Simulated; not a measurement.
## 1T-SnSSe bilayer, like faces together: dipole of the cell against applied field, fitted and tested on a withheld row

System: 1T-SnSSe bilayer, like faces together, 2 Se, 2 Sn and 2 S in the cell. Cell as run: a = 3.749, b = 3.749, c = 26.955 Å, angles 90.0, 90.0, 120.0°, 6 atoms. From the study “1T-SnSSe bilayer (like faces together) in a perpendicular field”.

Method: plane-wave DFT, PBE-D3(BJ), built-in PAW; response to a field along the normal, atoms held. The program's warnings: xc potential rough in thin density. Semilocal functionals give gaps that are too small, and excitons are not included. The field series itself is without spin-orbit coupling.

The table, with one value held back:

| applied field (V/Å) | dipole of the cell (e·Å) |
| --- | --- |
| -0.2 | -0.1363 |
| -0.1 | -0.0668 |
| 0 | 0.0025 |
| 0.1 | 0.0719 |
| 0.2 | 0.1413 |
| 0.35 | ? |

What dipole of the cell should the row at applied field = 0.35 V/Å hold? Fit a suitable law to the other rows.

**Law.** In a weak field the induced dipole is proportional to the field, so the points should lie on a straight line whose intercept is the permanent dipole. In symbols, p = c0 + c1 F, with dipole of the cell in e·Å.

**Fit.** Least squares on 5 rows: the means are -5.5511e-18 for F and 0.00252 for the value; the sums about the means are Sxx = 0.1 and Sxy = 0.06939. So c1 = Sxy/Sxx = 0.6939 and c0 = 0.00252 − c1 × (-5.5511e-18) = 0.00252.

| applied field (V/Å) | computed | fit | computed − fit |
| --- | --- | --- | --- |
| -0.2 | -0.1363 | -0.13626 | -0.00004 |
| -0.1 | -0.0668 | -0.06687 | 0.00007 |
| 0 | 0.0025 | 0.00252 | -0.00002 |
| 0.1 | 0.0719 | 0.07191 | -0.00001 |
| 0.2 | 0.1413 | 0.14130 | 0.00000 |

The slope, 0.694 e Å²/V, is the response of the cell; times 14.40 eV Å it is a polarisability volume α of 9.99 Å³. Over the cell's area of 12.17 Å², 4πα/A = 10.3 Å, which in a slab model is d (1 − 1/ε).

**Prediction.** At applied field = 0.35 V/Å the law predicts 0.24538 e·Å. The computed value is 0.2456 e·Å, 0.00022 above the prediction (0.1 % of it). The row lies beyond the fitted rows, so this is an extrapolation. The miss is 5.7 times the rms residual of the fit, 0.00004.

Wall times in the study that this comes from, which may hold more runs than are used here (PBE-D3(BJ), SnSeS, 6 atoms, k-mesh 12×12×1, cutoff 420 eV), all on 4 threads of Intel Xeon Platinum 8559C (Emerald Rapids), shared host:

| run | runs | wall time |
| --- | --- | --- |
| SCF, bands and DOS | 2 | 16 to 19 s each |
| SCF and bands | 4 | 8.3 to 8.9 s each |

[Hosts, paths, dates, database ids (printed as entryN), source tags and the programs' standing remarks are cut or masked in the printed files.]

[Maps of the electrostatic potential energy from the program leave out the sawtooth potential of an applied field or a dipole correction, so their vacuum need not be flat; planar profiles and work functions include it.]
